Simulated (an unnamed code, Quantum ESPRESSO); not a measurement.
Computed results, one entry a study.

```
! title: Complex bands of MgSe, rock salt type, lattice constant set to 5.427 Å
! method: plane-wave DFT, LDA, GBRV ultrasoft pseudopotentials (and 2 further levels or steps)
! program: Quantum ESPRESSO 7.5 and the unnamed code
! settings of one run: cutoff 40 Ry, fixed occupations, nbnd 20, SCF threshold 1.00e-9 Ry, gbrv-lda-1.5 potentials, 6×6×6 k-mesh, mpi ranks 2, pools 2, omp threads 1
! notes: The structure was built from a prototype and need not be the compound’s stable phase. A semilocal gap is too small, often by a third to a half and by more in narrow-gap crystals, so real barriers decay faster. Spin-orbit coupling is left out; depending on the atoms that carry the levels of interest, it can split and shift them by tens to hundreds of meV.
! gap on the SCF mesh: 1.67 eV
! smallest κ at mid-gap among the four k points, at the zone centre: 0.145 Å⁻¹
! peak of the smallest κ in the stop band at the zone centre: 0.153 Å⁻¹
! peak of the smallest κ in the stop band at (1/2, 0): 0.275 Å⁻¹
! peak of the smallest κ in the stop band at (1/2, 1/2): 0.260 Å⁻¹
! peak of the smallest κ in the stop band at (1/4, 0): 0.295 Å⁻¹
! energy of the peak at the zone centre, over the highest filled level: 1.20 eV
! peak at the zone centre by the unnamed code: 0.153 Å⁻¹
CELL_PARAMETERS angstrom
3.83747 0.00000 0.00000
0.00000 3.83747 0.00000
0.00000 0.00000 5.42700
ATOMIC_POSITIONS crystal
Mg 0.00000 0.00000 0.00000
Se 0.50000 0.50000 0.00000
Mg 0.50000 0.50000 0.50000
Se 0.00000 0.00000 0.50000
```

Wall times in the study that this comes from, which may hold more runs than are used here (LDA, MgSe, 4 atoms), on shared hosts:

| program | run | k-mesh | cutoff | hardware | wall time |
| --- | --- | --- | --- | --- | --- |
| unnamed code | SCF and transmission | 6×6×6 | 420 eV | 2 threads of Intel Xeon Platinum 8488C (Sapphire Rapids) | 21 s |

Each time is that of one step. Some steps read the files of earlier runs, which need not all be listed here.

[Logs are printed without paths, hosts, clocks, repeated set-up lines and the standing remarks that a program may print on its own settings, such as how far it seeks lower states.]

[Hosts, paths, dates, database ids (printed as entryN), source tags and the programs' standing remarks are cut or masked in the printed files.]

[Maps of the electrostatic potential energy from the unnamed code leave out the sawtooth potential of an applied field or a dipole correction, so their vacuum need not be flat; planar profiles and work functions include it.]
